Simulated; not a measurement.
## Twisted InSe bilayer, 38.21° (56 atoms): a short ab initio trajectory

Aim: follow twisted InSe bilayer, 38.21° (56 atoms) for a short time with forces from DFT, then look at structure and electrons in the last frame.

Method: Kohn-Sham DFT, PBE+D3(BJ), PAW (set soft_2, large core), plane waves.

Report form: the programs' logs are mostly left out.

## (1) Starting point

The cell holds 56 atoms: 28 In and 28 Se. Cell: a = 10.583 Å, b = 10.583 Å, c = 25.910 Å, α = 90.0°, β = 90.0°, γ = 120.0°. It derives from InSe. InSe (a = 4.0 Å) under InSe (a = 4.0 Å), bilayer, commensurate cell of 7 unit cells a layer, twist 38.21 deg; facing planes 3.23 Å apart; 12 Å of vacuum; layers as built, displaced by a Gaussian of 0.01 Å. Regions: layer 1, 28 atoms (14 In and 14 Se); layer 2, 28 atoms (14 In and 14 Se). Vacuum lies along c.

Before any run, some limits are plain. Sampling is at Γ alone, for a cell whose shortest periodic width is 9 Å.

## (2) Single point at the start

The forces at the start show how far the geometry lies from a minimum of this functional.

File input.yaml:

```yaml
crystal:
  lattice:
    - [10.583, 0.0, 0.0]
    - [-5.2915, 9.16515, 0.0]
    - [0.0, 0.0, 25.91]
  atoms:
    - { symbol: In, position: [0.19081, 0.23687, 0.38868] }
    - { symbol: In, position: [0.19204, 0.24019, 0.28069] }
    - { symbol: Se, position: [0.23717, 0.04775, 0.43798] }
    - { symbol: Se, position: [0.23976, 0.04781, 0.23192] }
    - { symbol: In, position: [0.3327, 0.66578, 0.38843] }
    - { symbol: In, position: [0.33397, 0.6674, 0.28038] }
    - { symbol: Se, position: [0.38067, 0.47513, 0.43774] }
    - { symbol: Se, position: [0.38144, 0.47776, 0.23104] }
[... 44 atom lines left out ...]
    - { symbol: In, position: [0.90546, 0.52503, 0.71905] }
    - { symbol: In, position: [0.9026, 0.52202, 0.61132] }
    - { symbol: Se, position: [0.95369, 0.76167, 0.76858] }
    - { symbol: Se, position: [0.95216, 0.76209, 0.5623] }
kpoints:
  mp_grid: { grid: [1, 1, 1] }
hamiltonian:
  xc: pbe
  dispersion: d3bj
  pseudopotentials: { kind: paw, core: large }
scf:
  occupations: { method: gaussian, width: 0.025 }
output:
  forces: true
```

The run is started by

```bash
$ dft run input.yaml --threads 4 --pin off --max-ram 8192MiB --backend cpu --events-out ev --progress --plain --runs-dir out
```

Run time: 23 s. Hardware: 4 threads of Arm Neoverse V2, shared host; peak memory 2.5 GiB.

The program notes that potentials were chosen by core size.

Numbers from this run:

```
free energy            : -228971.9862 eV
free energy per atom   : -4088.7855 eV/atom
SCF cycles             : 12
r.m.s. force component : 0.1893 eV/Å
longest force          : 0.5663 eV/Å
Fermi energy           : 2.442 eV
```

The r.m.s. force component of 0.19 eV/Å sets the starting point.

Length of the force by element:

| element | coordination | atoms | mean length of the force (eV/Å) | spread | least | most |
| --- | --- | --- | --- | --- | --- | --- |
| In | all | 28 | 0.334 | 0.112 | 0.140 | 0.566 |
| Se | all | 28 | 0.292 | 0.0786 | 0.153 | 0.454 |

## (3) Dynamics at 400 K

A Langevin thermostat couples each atom to a heat bath, at the price of damped dynamics. The time step is 2.0 fs.

input.yaml, as its differences from that of step 2:

```diff
@@ -17 +17,8 @@
   forces: true
+md:
+  timestep: 2.0
+  n_steps: 130
+  ensemble: nvt_langevin
+  temperature: 400
+  initial_velocities: maxwell_boltzmann
+  seed: 9837
```

It took 32 min on 4 threads; peak memory 2.7 GiB; 2.1 h of CPU time.

The program notes that it switched symmetry off.

Rows from the run:

| time (fs) | T (K) | potential (meV/atom) |
| --- | --- | --- |
| 0.0 | 393 | 0.0 |
| 18.0 | 406 | 10.2 |
| 34.0 | 340 | 28.1 |
| 52.0 | 278 | 39.8 |
| 70.0 | 358 | 39.1 |
| 86.0 | 361 | 39.3 |
| 104.0 | 353 | 40.4 |
| 122.0 | 405 | 43.0 |
| 138.0 | 375 | 45.4 |
| 156.0 | 386 | 48.0 |
| 174.0 | 384 | 53.0 |
| 190.0 | 352 | 56.2 |
| 208.0 | 351 | 57.0 |
| 226.0 | 341 | 57.6 |
| 242.0 | 401 | 55.3 |
| 260.0 | 476 | 53.7 |

Mean square displacement from the first frame to the last: In 0.065 Å², Se 0.071 Å².

Table of mean square displacement by time lag:

| time lag (fs) | In (Å²) | Se (Å²) |
| --- | --- | --- |
| 2.0 | 3.0e-5 | 4.7e-5 |
| 6.0 | 2.7e-4 | 4.2e-4 |
| 12.0 | 0.00105 | 0.00162 |
| 18.0 | 0.00230 | 0.00350 |
| 28.0 | 0.00526 | 0.00782 |
| 34.0 | 0.00747 | 0.0109 |
| 38.0 | 0.00910 | 0.0131 |
| 44.0 | 0.0117 | 0.0165 |
| 50.0 | 0.0145 | 0.0199 |
| 54.0 | 0.0164 | 0.0222 |
| 60.0 | 0.0194 | 0.0256 |
| 70.0 | 0.0244 | 0.0308 |
| 76.0 | 0.0274 | 0.0337 |
| 82.0 | 0.0302 | 0.0364 |
| 86.0 | 0.0321 | 0.0381 |
| 92.0 | 0.0347 | 0.0404 |
| 98.0 | 0.0372 | 0.0425 |
| 102.0 | 0.0388 | 0.0437 |
| 114.0 | 0.0433 | 0.0471 |
| 118.0 | 0.0446 | 0.0481 |
| 124.0 | 0.0465 | 0.0496 |
| 130.0 | 0.0483 | 0.0510 |

Over the second half of 260 fs the temperature averages 379 K with swings of 34 K r.m.s. From first frame to last Se has the largest mean square displacement, 0.071 Å² at the end; the farthest move is 0.51 Å. The run spans 0.26 ps, too short for its means to be equilibrium values.

## (4) Distances and neighbours late in the run

The g(r) is a mean over the second half.

Mean of 15 frames; normalised to the volume that the atoms fill. g(r), total and by pair (bins of 0.1 Å):

| r (Å) | total | In-In | In-Se | Se-Se |
| --- | --- | --- | --- | --- |
| 2.35 | 0.00 | 0.00 | 0.00 | 0.00 |
| 2.45 | 0.16 | 0.00 | 0.32 | 0.00 |
| 2.55 | 1.83 | 0.03 | 3.64 | 0.00 |
| 2.65 | 4.27 | 0.30 | 8.38 | 0.00 |
| 2.75 | 3.35 | 2.11 | 5.64 | 0.00 |
| 2.85 | 0.96 | 2.14 | 0.85 | 0.00 |
| 2.95 | 0.26 | 0.74 | 0.15 | 0.00 |
| 3.05 | 0.08 | 0.30 | 0.00 | 0.00 |
| 3.15 | 0.03 | 0.00 | 0.00 | 0.11 |
| 3.25 | 0.04 | 0.00 | 0.00 | 0.14 |
| 3.35 | 0.12 | 0.00 | 0.00 | 0.49 |
| 3.45 | 0.11 | 0.00 | 0.00 | 0.43 |
| 3.55 | 0.23 | 0.39 | 0.00 | 0.55 |
| 3.65 | 0.29 | 0.71 | 0.00 | 0.46 |
| 3.75 | 0.78 | 1.50 | 0.00 | 1.61 |
| 3.85 | 1.53 | 2.55 | 0.00 | 3.58 |
| 3.95 | 1.60 | 2.82 | 0.00 | 3.57 |
| 4.05 | 2.06 | 3.59 | 0.00 | 4.65 |
| 4.15 | 1.56 | 3.20 | 0.07 | 2.91 |
| 4.25 | 0.79 | 1.56 | 0.11 | 1.36 |
| 4.35 | 0.41 | 0.47 | 0.28 | 0.60 |
| 4.45 | 0.55 | 0.46 | 0.69 | 0.34 |
| 4.55 | 0.95 | 0.78 | 1.40 | 0.23 |
| 4.65 | 1.57 | 1.19 | 2.54 | 0.00 |
| 4.75 | 1.94 | 2.18 | 2.76 | 0.06 |
| 4.85 | 1.76 | 1.99 | 2.46 | 0.12 |
| 4.95 | 1.33 | 1.86 | 1.66 | 0.13 |
| 5.05 | 0.73 | 0.98 | 0.87 | 0.22 |
| 5.15 | 0.68 | 1.03 | 0.55 | 0.57 |
| 5.25 | 0.46 | 0.54 | 0.34 | 0.60 |
| 5.35 | 0.27 | 0.15 | 0.21 | 0.53 |
| 5.45 | 0.20 | 0.14 | 0.13 | 0.41 |
| 5.55 | 0.20 | 0.19 | 0.12 | 0.38 |
| 5.65 | 0.23 | 0.20 | 0.16 | 0.39 |
| 5.75 | 0.22 | 0.06 | 0.34 | 0.14 |
| 5.85 | 0.32 | 0.06 | 0.54 | 0.13 |
| 5.95 | 0.61 | 0.07 | 1.12 | 0.11 |
| 6.05 | 0.79 | 0.11 | 1.45 | 0.15 |
| 6.15 | 1.08 | 0.10 | 1.99 | 0.25 |
| 6.25 | 1.28 | 0.23 | 2.19 | 0.51 |
| 6.35 | 1.09 | 0.11 | 1.97 | 0.32 |
| 6.45 | 1.06 | 0.24 | 1.63 | 0.71 |
| 6.55 | 0.62 | 0.34 | 0.62 | 0.92 |
| 6.65 | 0.66 | 0.58 | 0.38 | 1.30 |

## (5) Single point at the last frame

The last frame is solved once more, with the analyses that the dynamics left out.

File input.yaml:

```yaml
crystal:
  lattice:
    - [10.583, 0.0, 0.0]
    - [-5.2915, 9.16515, 0.0]
    - [0.0, 0.0, 25.91]
  atoms:
    - { symbol: In, position: [0.20055, 0.24257, 0.38872] }
    - { symbol: In, position: [0.19318, 0.26369, 0.2802] }
    - { symbol: Se, position: [0.22793, 0.03695, 0.45545] }
    - { symbol: Se, position: [0.25195, 0.06779, 0.23072] }
    [... 46 atom lines left out ...]
    - { symbol: Se, position: [0.80254, 0.05893, 0.7811] }
    - { symbol: Se, position: [0.78388, 0.02833, 0.56115] }
    - { symbol: In, position: [0.90699, 0.53504, 0.71337] }
    - { symbol: In, position: [0.93575, 0.51527, 0.59812] }
    - { symbol: Se, position: [0.94904, 0.78672, 0.76948] }
    - { symbol: Se, position: [0.96249, 0.77136, 0.56483] }
kpoints:
  mp_grid: { grid: [1, 1, 1] }
hamiltonian:
  xc: pbe
  dispersion: d3bj
  pseudopotentials: { kind: paw, core: large }
scf:
  occupations: { method: gaussian, width: 0.025 }
output:
  forces: true
  populations: intrinsic
  dos:
    method: { smearing: { sigma: 0.1 } }
    de: 0.1
    projected:
      site_lists:
        In: [In]
        Se: [Se]
        layer_1: [0, 1, 2, 3, 4, 5, 6, 7, 8, 9, 10, 11, 12, 13, 14, 15, 16, 17, 18, 19, 20, 21, 22, 23, 24, 25, 26, 27]
        layer_2: [28, 29, 30, 31, 32, 33, 34, 35, 36, 37, 38, 39, 40, 41, 42, 43, 44, 45, 46, 47, 48, 49, 50, 51, 52, 53, 54, 55]
  eigenvalues: true
  write_density: true
  write_potential: true
  volumetric_format: npy
  elf: true
```

Run time: 42 s. Hardware: 4 threads; peak memory 2.6 GiB; 2.7 min of CPU time.

The program notes that the exchange-correlation potential is rough where the density is thin.

The run gave:

```
free energy                                      : -228968.9804 eV
free energy per atom                             : -4088.7318 eV/atom
SCF cycles                                       : 13
r.m.s. force component                           : 0.4781 eV/Å
longest force                                    : 1.678 eV/Å
Fermi energy                                     : 2.361 eV
gap (highest filled to lowest empty level) : 1.029 eV
potential in mid-vacuum, over the Fermi level    : 5.123 eV
potential 4.5 Å over the upper face              : 5.135 eV
potential 4.5 Å under the lower face             : 5.11 eV
```

Length of the force by element:

| element | coordination | atoms | mean length of the force (eV/Å) | spread | least | most |
| --- | --- | --- | --- | --- | --- | --- |
| In | all | 28 | 0.722 | 0.313 | 0.273 | 1.60 |
| Se | all | 28 | 0.812 | 0.303 | 0.332 | 1.68 |

Intrinsic-atomic-orbital charges by element:

| element | coordination | atoms | mean charge (e) | spread | least | most |
| --- | --- | --- | --- | --- | --- | --- |
| In | all | 28 | 0.229 | 0.0242 | 0.183 | 0.276 |
| Se | all | 28 | -0.229 | 0.0199 | -0.265 | -0.189 |

By region:

| region | atoms | mean length of the force (eV/Å) | net charge (e) |
| --- | --- | --- | --- |
| layer 1 | 28 | 0.751 | -0.02 |
| layer 2 | 28 | 0.783 | 0.02 |

States in the cell by windows of 1 eV, zero at the Fermi level; the larger projections on atomic orbitals stand beside the total:

| from (eV) | to (eV) | total | Se p | layer 1 | layer 2 | In p | In s |
| --- | --- | --- | --- | --- | --- | --- | --- |
| -10 | -7 | 0.0 | 0.0 | 0.0 | 0.0 | 0.0 | 0.0 |
| -7 | -6 | 16.6 | 4.8 | 8.5 | 8.1 | 2.1 | 8.4 |
| -6 | -5 | 27.6 | 12.0 | 13.5 | 13.9 | 2.6 | 11.2 |
| -5 | -4 | 9.8 | 5.2 | 4.8 | 5.0 | 0.9 | 3.1 |
| -4 | -3 | 27.5 | 17.4 | 14.0 | 13.3 | 8.0 | 1.3 |
| -3 | -2 | 63.1 | 47.3 | 30.9 | 31.8 | 12.8 | 1.6 |
| -2 | -1 | 38.3 | 28.1 | 19.4 | 18.5 | 7.1 | 2.1 |
| -1 | 0 | 13.0 | 9.4 | 6.3 | 6.6 | 2.3 | 0.9 |
| 0 | 1 | 2.1 | 0.7 | 1.0 | 1.0 | 0.3 | 0.7 |
| 1 | 2 | 26.5 | 9.2 | 12.2 | 13.3 | 7.2 | 8.0 |
| 2 | 3 | 27.5 | 8.5 | 13.6 | 12.5 | 9.2 | 7.0 |
| 3 | 4 | 33.7 | 5.7 | 15.8 | 13.8 | 21.4 | 1.2 |

Between -16 and -10 eV lie 336 more states.

The levels nearest the highest filled one (over half full), pooled over k-points and spins:

| level less the highest filled one (eV) | occupation |
| --- | --- |
| -0.517 | 2 |
| -0.465 | 2 |
| -0.411 | 2 |
| -0.356 | 2 |
| -0.253 | 2 |
| 0 | 2 |
| 1.03 | 0 |
| 1.60 | 0 |
| 1.82 | 0 |
| 1.92 | 0 |
| 2.01 | 0 |
| 2.04 | 0 |

Planar average of the electrostatic potential energy along the normal, with the Fermi level as zero, after a running mean with a triangular window 4 Å wide at its base:

| height (Å) | potential energy (eV) |
| --- | --- |
| 0.0 | 5.12 |
| 0.7 | 5.11 |
| 1.4 | 5.11 |
| 2.2 | 5.09 |
| 2.9 | 5.03 |
| 3.7 | 4.34 |
| 4.5 | 2.29 |
| 5.2 | -1.07 |
| 5.9 | -4.60 |
| 6.6 | -6.00 |
| 7.3 | -4.98 |
| 8.1 | -2.88 |
| 8.8 | -2.08 |
| 9.5 | -3.33 |
| 10.4 | -5.50 |
| 11.1 | -5.46 |
| 11.8 | -3.15 |
| 12.5 | -0.59 |
| 13.2 | -0.32 |
| 14.0 | -2.54 |
| 14.7 | -5.29 |
| 15.4 | -5.85 |
| 16.3 | -3.84 |
| 17.0 | -2.15 |
| 17.7 | -2.44 |
| 18.4 | -4.40 |
| 19.1 | -5.80 |
| 19.9 | -5.00 |
| 20.6 | -1.85 |
| 21.3 | 1.66 |
| 22.0 | 4.04 |
| 22.9 | 5.04 |
| 23.6 | 5.13 |
| 24.3 | 5.14 |
| 25.0 | 5.13 |
| 25.8 | 5.12 |

Valence density in the ca plane at fractional y = 0.077, with atoms of Se and In within 0.2 Å of it. It is the smooth field of the valence electrons, not physical close to the nuclei.

Values in units of 1e0 e/Å³, 13 rows by 16 columns, each cell a mean:
```
0.1 0.0 0.1 0.2 0.4 0.1 0.0 0.1 0.2 0.1 0.1 0.1 0.1 0.1 0.0 0.0
0.3 0.1 0.2 0.4 0.5 0.2 0.2 0.6 0.4 0.1 0.0 0.1 0.5 0.6 0.2 0.0
0.4 0.1 0.2 0.2 0.1 0.1 0.3 0.7 0.5 0.1 0.0 0.1 0.6 0.5 0.3 0.0
0.1 0.1 0.1 0.1 0.1 0.0 0.1 0.5 0.4 0.1 0.1 0.3 0.4 0.5 0.1 0.0
0.1 0.0 0.0 0.1 0.1 0.0 0.0 0.2 3.3 1.3 0.8 4.9 0.6 0.1 0.0 0.0
0.6 0.2 0.3 0.7 0.1 0.0 0.0 0.3 5.8 2.1 0.8 4.4 0.5 0.0 0.0 0.0
6.4 0.8 1.8 6.1 0.3 0.0 0.0 0.1 0.5 0.2 0.1 0.2 0.2 0.1 0.0 0.0
3.3 0.5 0.8 2.6 0.2 0.0 0.0 0.1 0.1 0.0 0.0 0.1 0.1 0.1 0.0 0.0
0.3 0.1 0.1 0.2 0.5 0.3 0.0 0.1 0.1 0.1 0.1 0.1 0.1 0.0 0.0 0.0
0.2 0.0 0.0 0.2 0.6 0.6 0.1 0.3 0.3 0.2 0.1 0.3 0.3 0.2 0.0 0.0
0.1 0.0 0.0 0.2 0.6 0.5 0.2 0.5 0.4 0.1 0.1 0.2 0.4 0.3 0.1 0.0
0.1 0.0 0.1 0.1 0.1 0.1 0.1 0.2 0.2 0.0 0.0 0.1 0.2 0.2 0.0 0.0
0.0 0.0 0.0 0.1 0.1 0.0 0.0 0.0 0.1 0.1 0.0 0.1 0.1 0.0 0.0 0.0
```
Columns run along c (16.0 Å, from fractional 0.28 to 0.89 of the cell), rows up along a (10.6 Å). Atoms in or near the plane, at fractional coordinates: In at (0.39, 0.47), In at (0.28, 0.48), In at (0.71, 0.62), In at (0.61, 0.59), Se at (0.78, 0.80).

ELF in the ca plane at fractional y = 0.077, with atoms of Se and In within 0.2 Å of it. It is the smooth field of the valence electrons, not physical close to the nuclei.

Values, 13 rows by 16 columns, each cell a mean:
```
0.00 0.06 0.32 0.45 0.23 0.11 0.12 0.34 0.76 0.72 0.12 0.31 0.33 0.23 0.25 0.21
0.01 0.12 0.51 0.60 0.25 0.31 0.33 0.29 0.77 0.68 0.28 0.80 0.75 0.31 0.09 0.14
0.00 0.04 0.23 0.33 0.23 0.34 0.38 0.21 0.34 0.21 0.43 0.67 0.65 0.35 0.04 0.13
0.00 0.00 0.03 0.11 0.17 0.22 0.23 0.15 0.12 0.07 0.25 0.74 0.63 0.27 0.29 0.24
0.00 0.01 0.09 0.20 0.15 0.09 0.08 0.12 0.25 0.23 0.04 0.17 0.19 0.18 0.40 0.15
0.00 0.01 0.08 0.21 0.22 0.29 0.36 0.23 0.22 0.13 0.02 0.11 0.16 0.13 0.39 0.16
0.00 0.00 0.03 0.15 0.11 0.20 0.38 0.07 0.19 0.07 0.03 0.15 0.21 0.25 0.34 0.22
0.00 0.04 0.19 0.31 0.17 0.25 0.43 0.18 0.24 0.27 0.05 0.10 0.12 0.11 0.08 0.08
0.03 0.33 0.77 0.76 0.51 0.22 0.24 0.25 0.64 0.82 0.32 0.08 0.17 0.21 0.32 0.25
0.06 0.50 0.84 0.13 0.65 0.13 0.03 0.29 0.65 0.49 0.46 0.50 0.52 0.23 0.41 0.28
0.03 0.33 0.78 0.72 0.61 0.11 0.08 0.29 0.73 0.77 0.35 0.74 0.75 0.28 0.25 0.24
0.00 0.04 0.22 0.35 0.23 0.11 0.15 0.18 0.28 0.32 0.11 0.54 0.56 0.19 0.05 0.09
0.00 0.01 0.04 0.08 0.08 0.06 0.07 0.15 0.28 0.20 0.03 0.09 0.17 0.18 0.18 0.16
```
Columns run along c (16.0 Å, from fractional 0.11 to 0.72 of the cell), rows up along a (10.6 Å). Atoms in or near the plane, at fractional coordinates: Se at (0.23, 0.25), In at (0.39, 0.47), In at (0.28, 0.48), In at (0.71, 0.62), In at (0.61, 0.59).

Mean intrinsic-atomic-orbital charges: In +0.23, Se -0.23 e. Charges this small depend on the projection, at times even in sign. The potential stands 5.65 eV above the highest filled level over the upper face and 5.62 eV under the lower one, a reading of the ionisation potential at this level on the run's k-points, but a rough one: there is no dipole correction, and the values are taken inside the vacuum, not at the faces.

The surroundings of Se3, which bears the longest force, nearest first, numbered as they follow in the input and with coordinates relative to it.

| atom | x | y | z | distance (Å) | intrinsic-atomic-orbital charge (e) | Fx | Fy | Fz (eV/Å) |
| --- | --- | --- | --- | --- | --- | --- | --- | --- |
| Se3 | 0.00 | 0.00 | 0.00 | 0.00 | -0.22 | 0.53 | 0.33 | -1.56 |
| In25 | -0.48 | -2.01 | -1.73 | 2.69 | 0.18 | -0.79 | 0.53 | 0.38 |
| In9 | 2.38 | 0.23 | -1.59 | 2.88 | 0.20 | -0.78 | 0.67 | 0.10 |
| In1 | -1.38 | 1.88 | -1.73 | 2.91 | 0.22 | 0.61 | -0.20 | 0.78 |
| Se40 | -0.66 | 1.32 | 2.82 | 3.18 | -0.23 | -0.23 | 0.34 | 0.13 |
| Se44 | 2.29 | -1.36 | 2.53 | 3.67 | -0.21 | -0.35 | -0.29 | 0.44 |
| Se23 | -3.58 | 1.29 | -0.40 | 3.82 | -0.20 | -0.06 | 0.43 | 0.16 |
| Se19 | -2.93 | -2.51 | -0.57 | 3.90 | -0.25 | 0.24 | -0.01 | -0.46 |
| Se27 | 0.72 | -3.86 | -0.41 | 3.95 | -0.22 | 1.04 | 0.08 | 0.40 |
| Se56 | -1.40 | -2.43 | 2.83 | 3.99 | -0.24 | -0.22 | -0.61 | -0.21 |
| Se15 | 3.05 | 2.64 | -0.57 | 4.07 | -0.25 | 0.38 | 0.23 | -0.64 |
| Se7 | -0.36 | 4.05 | -0.34 | 4.08 | -0.19 | -0.54 | -0.90 | 0.15 |
| In38 | 0.16 | -0.78 | 4.12 | 4.20 | 0.19 | 0.10 | -0.12 | 0.37 |
| Se11 | 4.11 | -1.20 | -0.30 | 4.29 | -0.20 | -0.20 | -0.61 | -0.06 |

## (6) Results

```yaml
mean_temperature_second_half: 379.4 K
temperature_swing_second_half: 34.41 K
free_energy_per_atom: -4088.7318 eV/atom
r_m_s_force_component: 0.4781 eV/Å
spacing_of_highest_filled_and_lowest_empty_level: 1.029 eV
potential_in_mid_vacuum_over_the_fermi_level: 5.123 eV
wall_time_of_the_3_dft_runs: 33 min
```

What this shows: Over the second half of 260 fs the temperature averages 379 K with swings of 34 K r.m.s. The run spans 0.26 ps, too short for its means to be equilibrium values. Filled and empty levels are parted by 1.03 eV at Γ alone; the mesh holds the band edges only if they fold onto it, so the gap at this level can be narrower or closed, while semilocal functionals tend to narrow gaps against experiment. The potential stands 5.65 eV above the highest filled level over the upper face and 5.62 eV under the lower one, a reading of the ionisation potential at this level on the run's k-points, but a rough one: there is no dipole correction, and the values are taken inside the vacuum, not at the faces.

[Logs are printed without paths, hosts, clocks, repeated set-up lines and the standing remarks that a program may print on its own settings, such as how far it seeks lower states.]

[Hosts, paths, dates, database ids (printed as entryN), source tags and the programs' standing remarks are cut or masked in the printed files.]
